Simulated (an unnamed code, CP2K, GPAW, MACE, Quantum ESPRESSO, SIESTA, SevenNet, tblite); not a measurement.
**Other levels on random packing of Ge3N4 (70 atoms)**

Density of this cell: 4.62 g/cm³. The cell holds 70 atoms: 30 Ge and 40 N. Its edges and angles: a = 9.946 Å, b = 9.946 Å, c = 9.946 Å, α = 90.0°, β = 90.0°, γ = 90.0°. 70 atoms (30 Ge, 40 N) packed at random in a cube at 4.62 g/cm³ and pushed apart as soft spheres, cations and anions kept from their own kind; a start for melting by ab initio MD, not an equilibrated structure. Then every atom was moved at random, 0.02 Å r.m.s. a Cartesian component.

Geometry: as built.

The reference, a calculation:

- method: Kohn-Sham DFT, PBE, PAW, plane waves (unnamed code); cutoff 420 eV, Γ point, fermi-dirac smearing of 0.05 eV; PAW set soft_2
- r.m.s. force component: 1.148 eV/Å
- longest force: 3.763 eV/Å
- pressure: -5.514 GPa
- SCF cycles: 13
- time: 11 s on 4 threads of Intel Xeon Platinum 8375C at 2.90GHz (Ice Lake), shared host
- CPU time: 36 s

Q: Estimate the differences from the reference of each run.
- MACE MP-0b3 medium potential (MACE MP-0b3 medium; 1 thread)
- CP2K PBE, DZVP-MOLOPT-SR, 210/50 Ry, diagonalisation (CP2K 2026.2; 2 threads)
- MACE MPA-0 medium potential (MACE MPA-0 medium; 1 thread)
- SIESTA PBE, SZ, shift 0.02 Ry, mesh 500 Ry (SIESTA 5.4.2; 1 thread)
- tblite GFN1-xTB (tblite 0.8.0; 1 thread)
- CP2K PBE+D3(BJ), DZVP-MOLOPT-SR, 600/50 Ry, diagonalisation (CP2K 2026.2; 4 MPI ranks)
- SIESTA PBE, DZP, shift 0.02 Ry, mesh 500 Ry (SIESTA 5.4.2; 2 MPI ranks)
- QE PBE, sssp-1.3.0-efficiency, 60/480 Ry (Quantum ESPRESSO 7.5; 4 MPI ranks)
- SIESTA PBE, DZP, shift 0.01 Ry, mesh 500 Ry (SIESTA 5.4.2; 2 MPI ranks)
- GPAW PBE, LCAO sz(dzp), h 0.18 Å (GPAW 26.7.0; 1 thread)

Differences are against the plane-wave reference, forces as r.m.s. over components; share is that over the reference's r.m.s. force, slope the least-squares factor from reference forces to these. Total energies of different programs have different zeros and aren't compared.

```
                                                          run  Δ force, r.m.s. (meV/Å)  share (%)  slope  Δ pressure (GPa)  cores  CPU time  memory (GiB)
                                                    reference                        -          -      -                 -      4      36 s           1.4
                                 MACE MP-0b3 medium potential                      582       50.6  0.648             -2.15      1         -             -
CP2K PBE, DZVP-MOLOPT-SR, 210/50 Ry, diagonalisation (coarse)                     87.2       7.59  1.012              1.62      2         -             -
                                  MACE MPA-0 medium potential                      388       33.8  0.911            -0.478      1         -             -
          SIESTA PBE, SZ, shift 0.02 Ry, mesh 500 Ry (coarse)                      848       73.8  1.225              3.87      1         -             -
                                              tblite GFN1-xTB                      740       64.5  0.670             -3.06      1         -             -
  CP2K PBE+D3(BJ), DZVP-MOLOPT-SR, 600/50 Ry, diagonalisation                     92.1       8.02  1.004           -0.0075      4         -             -
                  SIESTA PBE, DZP, shift 0.02 Ry, mesh 500 Ry                      261       22.7  1.069             0.109      2         -             -
                     QE PBE, sssp-1.3.0-efficiency, 60/480 Ry                     9.07      0.790  0.997            -0.278      4         -             -
                  SIESTA PBE, DZP, shift 0.01 Ry, mesh 500 Ry                      316       27.5  1.062              3.39      2         -             -
                    GPAW PBE, LCAO sz(dzp), h 0.18 Å (coarse)                      828       72.1  1.159                 -      1         -             -
```

Rows marked coarse were listed beforehand as settings not expected to be converged; some can still land near the reference.

CPU time is summed over cores on a shared host, where runs went side by side, so it is rough.

PBE on plane waves or a grid with other potentials, cutoffs or grids, coarse settings apart, differs from the reference by 0.79 % (QE PBE, sssp-1.3.0-efficiency, 60/480 Ry) of the r.m.s. force; this holds the reference's own error, so differences of a few per cent don't tell which side is nearer the exact PBE result (QE's 60 Ry are 816 eV, against the reference's 420 eV). The PBE runs in local orbitals, coarse settings apart, differ by 23 % (SIESTA PBE, DZP, shift 0.02 Ry, mesh 500 Ry) to 27 % (SIESTA PBE, DZP, shift 0.01 Ry, mesh 500 Ry); basis, grid and potentials can all enter. Tight binding differs by 64 % (tblite GFN1-xTB); it is another model, with fitted parameters of its own, and the xTB methods hold dispersion. Machine-learned potentials differ by 34 % (MACE MPA-0 medium potential) to 51 % (MACE MP-0b3 medium potential); they were trained on other programs' data. Among those trained on PBE data the slope goes as low as 0.65, with a correlation of 0.87, so directions differ as well as sizes. Periodic xTB results under one method name differ between programs and library versions. Machine-learned potentials mimic data converged in k, so the reference's own k-point error enters their differences. The electronic-structure runs sample only Γ, in a cell whose shortest periodic width is 10 Å, which is coarse for a cell with partly filled levels.

[Logs are printed without paths, hosts, clocks, repeated set-up lines and the standing remarks that a program may print on its own settings, such as how far it seeks lower states.]

[Hosts, paths, dates, database ids (printed as entryN), source tags and the programs' standing remarks are cut or masked in the printed files.]
